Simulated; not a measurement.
# SrSnO3 (001), SrO faces on SrIrO3(001): work function and capacitance, part 3 of 5

Wanted: Δφ, ε and EOT of SrSnO3 (001), SrO faces on SrIrO3(001).

Plane-wave DFT, PBE-D3(BJ), built-in PAW.

So far, work function, upper face (eV): step 2 (the bare metal) 5.96; step 3 (22 atoms, units 1) 2.89.

## Step 6: Film on the metal, relaxed, 27 atoms, units 2

System of this step: 2 units of SrSnO3 (001), SrO faces on SrIrO3(001). The cell holds 27 atoms: 6 Sr, 16 O, 3 Ir and 2 Sn. Its edges and angles: a = 4.030 Å, b = 4.030 Å, c = 37.793 Å, α = 90.0°, β = 90.0°, γ = 90.0°. Regions: metal, 15 atoms (3 Sr, 9 O and 3 Ir); film, 12 atoms (3 Sr, 7 O and 2 Sn). Vacuum lies along c.

The next thickness, treated alike, to see whether the work function has settled and what the added layers screen.

Contents of input.yaml:

```yaml
crystal:
  lattice:
    - [4.03, 0.0, 0.0]
    - [0.0, 4.03, 0.0]
    - [0.0, 0.0, 37.7928623666]
  atoms:
    - { symbol: Sr, position: [0.0, 0.0, 0.2381402052] }
    - { symbol: O, position: [0.5, 0.5, 0.2381402052] }
    - { symbol: Ir, position: [0.5, 0.5, 0.2895671772] }
    - { symbol: O, position: [0.0, 0.5, 0.2895671772] }
    - { symbol: O, position: [0.5, 0.0, 0.2895671772] }
    - { symbol: Sr, position: [0.0, 0.0, 0.3409941491] }
    - { symbol: O, position: [0.5, 0.5, 0.3409941491] }
    - { symbol: Ir, position: [0.5, 0.5, 0.3924211211] }
    - { symbol: O, position: [0.0, 0.5, 0.3924211211] }
    - { symbol: O, position: [0.5, 0.0, 0.3924211211] }
    - { symbol: Sr, position: [0.0, 0.0, 0.4438480931] }
    - { symbol: O, position: [0.5, 0.5, 0.4438480931] }
    - { symbol: Ir, position: [0.5, 0.5, 0.495275065] }
    - { symbol: O, position: [0.0, 0.5, 0.495275065] }
    - { symbol: O, position: [0.5, 0.0, 0.495275065] }
    - { symbol: Sr, position: [0.0, 0.0, 0.548592011] }
    - { symbol: O, position: [0.5, 0.5, 0.548592011] }
    - { symbol: Sn, position: [0.5, 0.5, 0.6019089569] }
    - { symbol: O, position: [0.0, 0.5, 0.6019089569] }
    - { symbol: O, position: [0.5, 0.0, 0.6019089569] }
    - { symbol: Sr, position: [0.0, 0.0, 0.6552259029] }
    - { symbol: O, position: [0.5, 0.5, 0.6552259029] }
    - { symbol: Sn, position: [0.5, 0.5, 0.7085428488] }
    - { symbol: O, position: [0.0, 0.5, 0.7085428488] }
    - { symbol: O, position: [0.5, 0.0, 0.7085428488] }
    - { symbol: Sr, position: [0.0, 0.0, 0.7618597948] }
    - { symbol: O, position: [0.5, 0.5, 0.7618597948] }
kpoints:
  mp_grid: { grid: [8, 8, 1] }
hamiltonian:
  xc: pbe
  dispersion: d3bj
scf:
  occupations: { method: fermi_dirac, width: 0.1 }
  convergence: { dr2_threshold: 1.0e-09 }
efield:
  axis: 3
  dipole_correction: true
  ramp_position: 0.97
  ramp_width: 0.06
relax:
  f_tol: 0.01
  max_steps: 90
  constraints: [{ sites: [0, 1, 2, 3, 4] }]
output:
  dos: { projected: true, e_range: [-8, 6] }
  bader: true
  write_potential: true
  write_density: true
  volumetric_format: npy
  elf: true
```

Command:

```bash
dft run input.yaml --threads 4 --pin off --max-ram 12288MiB --backend cpu --events-out ev --progress --plain --runs-dir out
```

Numbers of over 12 decimals in the logs are rounded to 6 here.

Output:

```text
[...]
Crystal: 27 atoms, lattice volume = 613.790 Å³
Basis set: ecut = 420 eV, 12039 PW (Γ), exchange–correlation on 54×54×512 points (8 copies of the dense FFT grid, shifted against one another)
Bands: 145, of which v1, the nominal top of the filled ones, is band 118 counted from 1 (117 counted from 0)
Symmetry: 8 space group operations
[...]
k-points: 15 of 64
[...]
SCF iter   1: F=—  HF=-78212.772520 eV  |F-HF|=—  |Δ(HF+E_count)|=         —  Δρ=6.12e-3  dr2=2.08e0  ethr=1.77e-3  p=0.028 e·Å  D=8.17e-3 V/Å  ΔV_dip=-0.31 eV  dr2_dipole=5.48e-1  V_vac-E_F(+/−)=1.51/1.82 eV  ⟨swp⟩=8.1  Hψ=10700  notcnv=0  defer=155
[...]
SCF iter  20: F=-78212.745867 eV  HF=-78212.745867 eV  |F-HF|=4.79e-9  |Δ(HF+E_count)|=   3.93e-9  Δρ=2.17e-7  dr2=5.85e-10  ethr=1.00e-12  p=0.007 e·Å  D=2.07e-3 V/Å  ΔV_dip=-0.08 eV  dr2_dipole=1.05e-12  V_vac-E_F(+/−)=1.47/1.55 eV  ⟨swp⟩=18.1  Hψ=17622  notcnv=0
[...]
SCF 1 converged in 20 iterations: F = -78212.745867 eV  dr2 = 5.85e-10
[...]
relax step   1: F+E_penalty+E_count = -78212.74586741 eV  Δ(F+E_penalty+E_count) = +0.000e0 eV  max|allowed force component| = 1.793e0 eV/Å  Δτ_max = 0.0000 Å  (20 SCF iters, accepted)
[...]
SCF iter  19: F=-78213.028616 eV  HF=-78213.028616 eV  |F-HF|=1.16e-10  |Δ(HF+E_count)|=  4.22e-10  Δρ=1.87e-7  dr2=2.88e-10  ethr=1.00e-12  p=-0.130 e·Å  D=-3.83e-2 V/Å  ΔV_dip=1.45 eV  dr2_dipole=1.07e-12  V_vac-E_F(+/−)=3.00/1.55 eV  ⟨swp⟩=15.6  Hψ=15801  notcnv=0
[...]
SCF 2 converged in 19 iterations: F = -78213.028616 eV  dr2 = 2.88e-10
[...]
relax step   2: F+E_penalty+E_count = -78213.02861607 eV  Δ(F+E_penalty+E_count) = -2.827e-1 eV  max|allowed force component| = 6.489e-1 eV/Å  Δτ_max = 0.1957 Å  (19 SCF iters, accepted)
SCF iter   1: F=—  HF=-78213.083961 eV  |F-HF|=—  |Δ(HF+E_count)|=         —  Δρ=6.26e-3  dr2=1.26e-1  ethr=9.43e-4  p=-0.130 e·Å  D=-3.83e-2 V/Å  ΔV_dip=1.45 eV  dr2_dipole=1.30e-2  V_vac-E_F(+/−)=3.00/1.55 eV  ⟨swp⟩=5.3  Hψ=5189  notcnv=0  defer=200
[...]
SCF iter  19: F=-78213.062487 eV  HF=-78213.062487 eV  |F-HF|=2.76e-10  |Δ(HF+E_count)|=  1.60e-10  Δρ=2.99e-7  dr2=8.40e-10  ethr=1.00e-12  p=-0.127 e·Å  D=-3.75e-2 V/Å  ΔV_dip=1.42 eV  dr2_dipole=2.56e-11  V_vac-E_F(+/−)=2.97/1.55 eV  ⟨swp⟩=14.3  Hψ=15196  notcnv=0
SCF 3 converged in 19 iterations: F = -78213.062487 eV  dr2 = 8.40e-10
relax step   3: F+E_penalty+E_count = -78213.06248662 eV  Δ(F+E_penalty+E_count) = -3.387e-2 eV  max|allowed force component| = 4.180e-1 eV/Å  Δτ_max = 0.0688 Å  (19 SCF iters, accepted)
[...]
relax step   4: F+E_penalty+E_count = -78213.08291055 eV  Δ(F+E_penalty+E_count) = -2.042e-2 eV  max|allowed force component| = 9.783e-2 eV/Å  Δτ_max = 0.1115 Å  (20 SCF iters, accepted)
[...]
relax step   5: F+E_penalty+E_count = -78213.08485058 eV  Δ(F+E_penalty+E_count) = -1.940e-3 eV  max|allowed force component| = 6.304e-2 eV/Å  Δτ_max = 0.0213 Å  (15 SCF iters, accepted)
[...]
relax step   6: F+E_penalty+E_count = -78213.08825658 eV  Δ(F+E_penalty+E_count) = -3.406e-3 eV  max|allowed force component| = 6.528e-2 eV/Å  Δτ_max = 0.0437 Å  (19 SCF iters, accepted)
[...]
relax step   7: F+E_penalty+E_count = -78213.08884913 eV  Δ(F+E_penalty+E_count) = -5.926e-4 eV  max|allowed force component| = 1.017e-2 eV/Å  Δτ_max = 0.0082 Å  (16 SCF iters, accepted)
SCF iter   1: F=—  HF=-78213.086827 eV  |F-HF|=—  |Δ(HF+E_count)|=         —  Δρ=2.55e-4  dr2=2.65e-4  ethr=1.26e-5  p=-0.125 e·Å  D=-3.69e-2 V/Å  ΔV_dip=1.40 eV  dr2_dipole=2.87e-8  V_vac-E_F(+/−)=2.96/1.56 eV  ⟨swp⟩=2.0  Hψ=3095  notcnv=0
[...]
SCF iter  12: F=-78213.088865 eV  HF=-78213.088865 eV  |F-HF|=2.91e-11  |Δ(HF+E_count)|=  5.68e-10  Δρ=2.98e-7  dr2=8.18e-10  ethr=1.00e-12  p=-0.125 e·Å  D=-3.69e-2 V/Å  ΔV_dip=1.39 eV  dr2_dipole=1.55e-12  V_vac-E_F(+/−)=2.96/1.56 eV  ⟨swp⟩=11.5  Hψ=13964  notcnv=0
[...]
SCF 8 converged in 12 iterations: F = -78213.088865 eV  dr2 = 8.18e-10
relax step   8: F+E_penalty+E_count = -78213.08886496 eV  Δ(F+E_penalty+E_count) = -1.582e-5 eV  max|allowed force component| = 1.875e-3 eV/Å  Δτ_max = 0.0024 Å  (12 SCF iters, accepted)
[...]
SCF converged after 12 iterations
Free energy (F): -78213.088865 eV
[...]
Internal energy: -78212.671527 eV  (E = F + TS)
E sigma→0 (E₀):  -78212.880196 eV
Entropy (-TS):   -0.417338 eV (-15.457 meV/atom)
Fermi energy:    6.045946 eV
Dipole field:    D = -0.036867 V/Å  (p = -0.125052 e·Å, saw-weighted, corrected)
Work function:   Φ+ = 2.9563 eV   Φ− = 1.5629 eV
[...]
--- Forces (eV/Å), atoms counted from 1 ---
  atom   1  Sr     0.00000000    -0.00000000     1.72927383
  atom   2  O     -0.00000000     0.00000000    -1.70477509
  atom   3  Ir     0.00000000    -0.00000000     0.43008341
  atom   4  O     -0.00000000     0.00000000    -0.22881502
  atom   5  O     -0.00000000    -0.00000000    -0.22881502
  atom   6  Sr    -0.00000000     0.00000000    -0.00011886
  atom   7  O     -0.00000000     0.00000000    -0.00073239
  atom   8  Ir     0.00000000    -0.00000000     0.00128659
  atom   9  O      0.00000000     0.00000000     0.00031087
  atom  10  O     -0.00000000     0.00000000     0.00031087
  atom  11  Sr     0.00000000     0.00000000     0.00011464
  atom  12  O     -0.00000000     0.00000000    -0.00187505
  atom  13  Ir     0.00000000    -0.00000000     0.00064451
  atom  14  O      0.00000000    -0.00000000    -0.00004198
  atom  15  O     -0.00000000    -0.00000000    -0.00004198
  atom  16  Sr     0.00000000    -0.00000000     0.00016515
  atom  17  O      0.00000000     0.00000000     0.00098749
  atom  18  Sn     0.00000000    -0.00000000     0.00143947
  atom  19  O      0.00000000     0.00000000     0.00049015
  atom  20  O     -0.00000000     0.00000000     0.00049015
  atom  21  Sr     0.00000000     0.00000000     0.00002404
  atom  22  O     -0.00000000    -0.00000000    -0.00106655
  atom  23  Sn    -0.00000000     0.00000000    -0.00013720
  atom  24  O      0.00000000    -0.00000000     0.00021907
  atom  25  O     -0.00000000    -0.00000000     0.00021907
  atom  26  Sr     0.00000000    -0.00000000     0.00024150
  atom  27  O      0.00000000     0.00000000     0.00011281
  max |Σ_I F_I| component: 5.51e-6 eV/Å
--- Band table (eV; the first three rows and the last of 15) ---
  k-point 0: bands = [... 114 lower, 4.3900, 5.1821, 5.1821, 5.6195, 5.6776, 5.6983, 5.8831, 5.8831, ... 23 higher]
  k-point 1: bands = [... 114 lower, 4.3444, 5.1512, 5.1679, 5.8267, 5.8719, 6.0263, 6.1738, 6.1962, ... 23 higher]
  k-point 2: bands = [... 114 lower, 4.8968, 5.1449, 5.3231, 5.8484, 5.8763, 6.1987, 6.5194, 6.5969, ... 23 higher]
  k-point 14: bands = [... 114 lower, 6.2719, 6.3864, 6.4837, 6.5205, 6.5205, 8.2008, 9.2160, 9.2160, ... 23 higher]
--- Relaxed structure (8 steps of the walk, 8 accepted, 0 SCFs on fresh bases) ---
  F+E_penalty+E_count = -78213.08886496 eV   max|allowed force component| = 1.875e-3 eV/Å
  atoms:
    - { symbol: Sr, position: [0.0, 0.0, 0.238140] }
    - { symbol: O, position: [0.5, 0.5, 0.238140] }
    - { symbol: Ir, position: [0.5, 0.5, 0.289567] }
    - { symbol: O, position: [0.0, 0.5, 0.289567] }
    - { symbol: O, position: [0.5, 0.0, 0.289567] }
    - { symbol: Sr, position: [2.777082651593483e-18, 0.0, 0.342518] }
    - { symbol: O, position: [0.5, 0.5, 0.342721] }
    - { symbol: Ir, position: [0.5, 0.5, 0.394121] }
    - { symbol: O, position: [5.7986657756068926e-18, 0.5, 0.395604] }
    - { symbol: O, position: [0.5, 0, 0.395604] }
    - { symbol: Sr, position: [3.540879655605886e-18, 0.0, 0.445791] }
    - { symbol: O, position: [0.5, 0.5, 0.446044] }
    - { symbol: Ir, position: [0.5, 0.5, 0.498215] }
    - { symbol: O, position: [9.327579138454722e-18, 0.5, 0.500394] }
    - { symbol: O, position: [0.5, 0.0, 0.500394] }
    - { symbol: Sr, position: [1.93122105988967e-18, 0.0, 0.549652] }
    - { symbol: O, position: [0.5, 0.5, 0.550802] }
    - { symbol: Sn, position: [0.5, 0.5, 0.605446] }
    - { symbol: O, position: [5.992948696965395e-18, 0.5, 0.605198] }
    - { symbol: O, position: [0.5, 0.0, 0.605198] }
    - { symbol: Sr, position: [5.7193483527363116e-18, 0, 0.658365] }
    - { symbol: O, position: [0.5, 0.5, 0.659727] }
    - { symbol: Sn, position: [0.5, 0.5, 0.714869] }
    - { symbol: O, position: [8.387021257687084e-18, 0.5, 0.713146] }
    - { symbol: O, position: [0.5, 0.0, 0.713146] }
    - { symbol: Sr, position: [0, 0.0, 0.761810] }
    - { symbol: O, position: [0.5, 0.5, 0.769296] }
--- Bader charges: 27 sites ---
  site symbol  charge [e]  shift [e]
     0     Sr      1.5647     0.0000
     1      O     -1.2612     0.0003
     2     Ir      1.6865     0.0029
     3      O     -1.1292     0.0013
     4      O     -1.1292     0.0013
     5     Sr      1.6167     0.0000
     6      O     -1.1091     0.0004
     7     Ir      1.7270     0.0025
     8      O     -1.1276     0.0013
     9      O     -1.1276     0.0013
    10     Sr      1.6156     0.0000
    11      O     -1.1007     0.0003
    12     Ir      1.7095     0.0032
    13      O     -1.1101     0.0013
    14      O     -1.1101     0.0013
    15     Sr      1.6066     0.0000
    16      O     -1.2316     0.0021
    17     Sn      2.5113     0.0176
    18      O     -1.3606     0.0062
    19      O     -1.3606     0.0062
    20     Sr      1.6000     0.0000
    21      O     -1.3731     0.0049
    22     Sn      2.4546     0.0173
    23      O     -1.3736     0.0061
    24      O     -1.3736     0.0061
    25     Sr      1.5867     0.0000
    26      O     -1.4012     0.0029
  estimated error of the sums over rays = 4.8e-4 e
```

Run time: 11 min. Hardware: 4 threads of Arm Neoverse V1, shared host; peak memory 2.8 GiB; 44 min of CPU time.

The steps of the relaxation:

| step | energy less that of the first step (eV) | largest force component (eV/Å) |
| --- | --- | --- |
| 1 | 0.0000 | 1.7934 |
| 2 | -0.2827 | 0.6489 |
| 3 | -0.3166 | 0.4180 |
| 4 | -0.3370 | 0.0978 |
| 5 | -0.3390 | 0.0630 |
| 6 | -0.3424 | 0.0653 |
| 7 | -0.3430 | 0.0102 |
| 8 | -0.3430 | 0.0019 |

Forces are held to the 8 operations that the run works with; a distortion that breaks them can't arise in this run.

The atoms that moved most (Å):

| atom | dx | dy | dz | length |
| --- | --- | --- | --- | --- |
| O27 | 0.000 | 0.000 | 0.281 | 0.281 |
| Sn23 | 0.000 | 0.000 | 0.239 | 0.239 |
| O14 | 0.000 | 0.000 | 0.193 | 0.193 |
| O15 | 0.000 | 0.000 | 0.193 | 0.193 |
| O24 | 0.000 | 0.000 | 0.174 | 0.174 |
| O25 | 0.000 | 0.000 | 0.174 | 0.174 |
| O22 | 0.000 | 0.000 | 0.170 | 0.170 |
| Sn18 | 0.000 | 0.000 | 0.134 | 0.134 |

Numbers from this step:

```yaml
energy_at_zero_smearing: -78212.8802 eV
work_function_upper_face: 2.956 eV
work_function_lower_face: 1.563 eV
dipole_along_the_normal: -0.1251 e·Å
step_between_the_vacuum_levels: 1.393 eV
```

The density of states has structure finer than the step of the table below, so its rows give means over 0.25 eV, whole bins alone (the curve runs from -8 to 2 eV). Peaks (eV: height): -4.280: 29.6, -3.400: 29.9, -3.300: 27.5, -2.910: 32.3, -2.740: 30.9, -2.530: 29.6, -0.210: 33.8.

Table of density of states by energy, zero at the Fermi level; means over each step:

| energy (eV) | density of states (states/eV a cell) |
| --- | --- |
| -7.75 | 6.22 |
| -7.50 | 4.57 |
| -7.25 | 4.45 |
| -7.00 | 6.50 |
| -6.75 | 11.7 |
| -6.50 | 13.3 |
| -6.25 | 11.6 |
| -6.00 | 13.5 |
| -5.75 | 21.0 |
| -5.50 | 15.1 |
| -5.25 | 13.5 |
| -5.00 | 6.39 |
| -4.75 | 7.60 |
| -4.50 | 11.2 |
| -4.25 | 15.2 |
| -4.00 | 13.8 |
| -3.75 | 14.7 |
| -3.50 | 19.1 |
| -3.25 | 25.0 |
| -3.00 | 24.5 |
| -2.75 | 25.4 |
| -2.50 | 22.3 |
| -2.25 | 18.5 |
| -2.00 | 18.3 |
| -1.75 | 16.2 |
| -1.50 | 4.47 |
| -1.25 | 3.69 |
| -1.00 | 6.68 |
| -0.75 | 7.98 |
| -0.50 | 8.93 |
| -0.25 | 17.8 |
| 0.00 | 11.6 |
| 0.25 | 7.49 |
| 0.50 | 3.28 |
| 0.75 | 3.65 |
| 1.00 | 3.54 |
| 1.25 | 3.43 |
| 1.50 | 3.67 |
| 1.75 | 4.16 |

Projected DOS per atom over height of the atomic layer and energy from the Fermi level. Layers: SrO IrO2 SrO IrO2 SrO IrO2 SrO SnO2 SrO SnO2 SrO from below.

Ten even steps from '0' (0.00 states/eV) to '9' (2.99 states/eV), each cell a mean:
```
00000000000
00000000000
00000000000
01010100000
03131400000
03030300000
02010200000
00010000001
00010122229
12110213423
43122234431
13241313130
11111113130
21110112230
11010101120
12010200000
03131311000
04131310000
02121201010
02121200000
01010100000
01010100000
```
Columns: height of the atomic layer (Å) from 9 to 28.9; rows upwards: energy from the Fermi level (eV) from -7.95 to 1.95.

ELF in the ca plane at fractional y = 0.500, with atoms of O and Ir and Sn within 0.2 Å of it. It is the smooth field of the valence electrons, not physical close to the nuclei.

Ten even steps from '0' (0.00) to '9' (0.83), each cell a mean:
```
00000000000498798400004987994000059879830001
00000123310157874101101578741011025787410110
00000247763122222136621222211465212222114762
00001369997245563279962455533899525555248996
00001379878457674387783576735878726767368788
00001379758447573486683565735857826656278578
00001379998357674389983576734899626777359997
00000258985223332258842333322687323333226884
00000135541134542113311345421132113554202431
00000011100379897200003798972000038989620000
00000000001698589500016985895000169759940001
```
Columns run along c (16.0 Å, from fractional 0.16 to 0.58 of the cell), rows up along a (4.0 Å). Atoms in or near the plane, at fractional coordinates: O at (0.24, 0.50), Ir at (0.29, 0.50), O at (0.29, 0.00), O at (0.34, 0.50), Ir at (0.39, 0.50), O at (0.40, 0.00), O at (0.45, 0.50), Ir at (0.50, 0.50), O at (0.50, 0.00), O at (0.55, 0.50).

Valence density in the ca plane at fractional y = 0.500, with atoms of O and Ir and Sn within 0.2 Å of it. It is the smooth field of the valence electrons, not physical close to the nuclei.

Ten even steps from '0' (0.0 e/Å³) to '9' (8.9 e/Å³), each cell a mean:
```
00000000000000000000000000354100000003541000
00000000000000000000000000111000000001110000
00000000000000000000000000010000000000100000
00000000000000000000011101243100110013431001
00000000000000000000145212697301452127972125
00000000000000000000157312798312673128982136
00000000000000000000023101465201331015651013
00000000000000000000000000111000000001110000
00000000000000000000000000010000000000100000
00000000000000000000000000232000000002320000
00000000000000000000000001475100000014751000
```
Columns run along c (16.0 Å, from fractional 0.03 to 0.45 of the cell), rows up along a (4.0 Å). Atoms in or near the plane, at fractional coordinates: O at (0.24, 0.50), Ir at (0.29, 0.50), O at (0.29, 0.00), O at (0.34, 0.50), Ir at (0.39, 0.50), O at (0.40, 0.00), O at (0.45, 0.50).

Electrostatic potential energy in the ca plane at fractional y = 0.500, with atoms of O and Ir and Sn within 0.2 Å of it. With pseudopotentials it is smooth inside the atoms' cores, unlike the true potential.

Ten even steps from '0' (-54 eV) to '9' (10 eV), each cell a mean:
```
99999999999999999999999832499999998424999999
99999999999999999999999976899999999768999999
99999999999999999999999876799999998767999999
99999999999999999997788621369877885213798679
99999999999999999973257300048522672000474237
99999999999999999962147200037411571000473126
99999999999999999985478410158744784001686458
99999999999999999999999754589999997546899999
99999999999999999999999987899999999878999999
99999999999999999999999953699999999535999999
99999999999999999999999731389999997313899999
```
Columns run along c (16.0 Å, from fractional 0.05 to 0.48 of the cell; values clipped at the 3rd and 97th percentile), rows up along a (4.0 Å). Atoms in or near the plane, at fractional coordinates: O at (0.24, 0.50), Ir at (0.29, 0.50), O at (0.29, 0.00), O at (0.34, 0.50), Ir at (0.39, 0.50), O at (0.40, 0.00), O at (0.45, 0.50).

The relaxation took 8 steps and lowered the energy by 0.34 eV; the largest force on the free atoms ends at 0.0019 eV/Å.

The work function is now 2.96 eV, -3.00 eV from the bare metal.

## Step 7: Single point, 27 atoms, units 2, field 0.1 V/Å

Contents of input.yaml:

```yaml
crystal:
  lattice:
    - [4.03, 0.0, 0.0]
    - [0.0, 4.03, 0.0]
    - [0.0, 0.0, 37.7928623666]
  atoms:
    - { symbol: Sr, position: [0.0, 0.0, 0.2381402052] }
    - { symbol: O, position: [0.5, 0.5, 0.2381402052] }
    - { symbol: Ir, position: [0.5, 0.5, 0.2895671772] }
    - { symbol: O, position: [0.0, 0.5, 0.2895671772] }
    - { symbol: O, position: [0.5, 0.0, 0.2895671772] }
    - { symbol: Sr, position: [0.0, 0.0, 0.3425183274] }
    - { symbol: O, position: [0.5, 0.5, 0.3427210898] }
    - { symbol: Ir, position: [0.5, 0.5, 0.3941209743] }
    - { symbol: O, position: [0.0, 0.5, 0.3956036698] }
    - { symbol: O, position: [0.5, 0.0, 0.3956036698] }
    - { symbol: Sr, position: [0.0, 0.0, 0.445791475] }
    - { symbol: O, position: [0.5, 0.5, 0.4460437353] }
    - { symbol: Ir, position: [0.5, 0.5, 0.4982148083] }
    - { symbol: O, position: [0.0, 0.5, 0.500394428] }
    - { symbol: O, position: [0.5, 0.0, 0.500394428] }
    - { symbol: Sr, position: [0.0, 0.0, 0.5496519454] }
    - { symbol: O, position: [0.5, 0.5, 0.5508018729] }
    - { symbol: Sn, position: [0.5, 0.5, 0.6054464059] }
    - { symbol: O, position: [0.0, 0.5, 0.6051981361] }
    - { symbol: O, position: [0.5, 0.0, 0.6051981361] }
    - { symbol: Sr, position: [0.0, 0.0, 0.6583649189] }
    - { symbol: O, position: [0.5, 0.5, 0.6597268166] }
    - { symbol: Sn, position: [0.5, 0.5, 0.7148688706] }
    - { symbol: O, position: [0.0, 0.5, 0.7131459945] }
    - { symbol: O, position: [0.5, 0.0, 0.7131459945] }
    - { symbol: Sr, position: [0.0, 0.0, 0.7618101001] }
    - { symbol: O, position: [0.5, 0.5, 0.7692959142] }
kpoints:
  mp_grid: { grid: [8, 8, 1] }
hamiltonian:
  xc: pbe
  dispersion: d3bj
scf:
  occupations: { method: fermi_dirac, width: 0.1 }
  convergence: { dr2_threshold: 1.0e-10 }
efield:
  axis: 3
  dipole_correction: true
  ramp_position: 0.97
  ramp_width: 0.06
  amplitude: 0.1
output:
  write_potential: true
  write_density: true
  volumetric_format: npy
```

Output:

```text
[...]
Crystal: 27 atoms, lattice volume = 613.790 Å³
Basis set: ecut = 420 eV, 12039 PW (Γ)
Bands: 145, of which v1, the nominal top of the filled ones, is band 118 counted from 1 (117 counted from 0)
Symmetry: 8 space group operations
[...]
k-points: 15 of 64
[...]
k-point 0: bands = [... 114 lower, 4.4611, 5.0601, 5.0601, 5.4914, 5.5489, 5.5687, 5.7571, 5.7571, ... 23 higher]
  k-point 1: bands = [... 114 lower, 4.3949, 5.0296, 5.0458, 5.7005, 5.7459, 5.8943, 6.0437, 6.0673, ... 23 higher]
  k-point 2: bands = [... 114 lower, 4.7721, 5.0223, 5.2004, 5.7222, 5.7504, 6.0703, 6.3866, 6.4678, ... 23 higher]
  k-point 14: bands = [... 114 lower, 6.1446, 6.2593, 6.3565, 6.3939, 6.3939, 8.0782, 9.0965, 9.0965, ... 23 higher]
[key lines of the parts left out:]
SCF converged after 33 iterations
Free energy (F): -78213.086127 eV
Fermi energy:    5.918609 eV
Dipole field:    D = 0.025106 V/Å  (p = 0.085159 e·Å, saw-weighted, corrected)
```

Wall time 2.9 min (4 threads); peak memory 2.7 GiB.

The dipole is 0.0852 e·Å.

[end of part 3 of 5]

[Logs are printed without paths, hosts, clocks, repeated set-up lines and the standing remarks that a program may print on its own settings, such as how far it seeks lower states.]

[Hosts, paths, dates, database ids (printed as entryN), source tags and the programs' standing remarks are cut or masked in the printed files.]

[Maps of the electrostatic potential energy from the program leave out the sawtooth potential of an applied field or a dipole correction, so their vacuum need not be flat; planar profiles and work functions include it.]
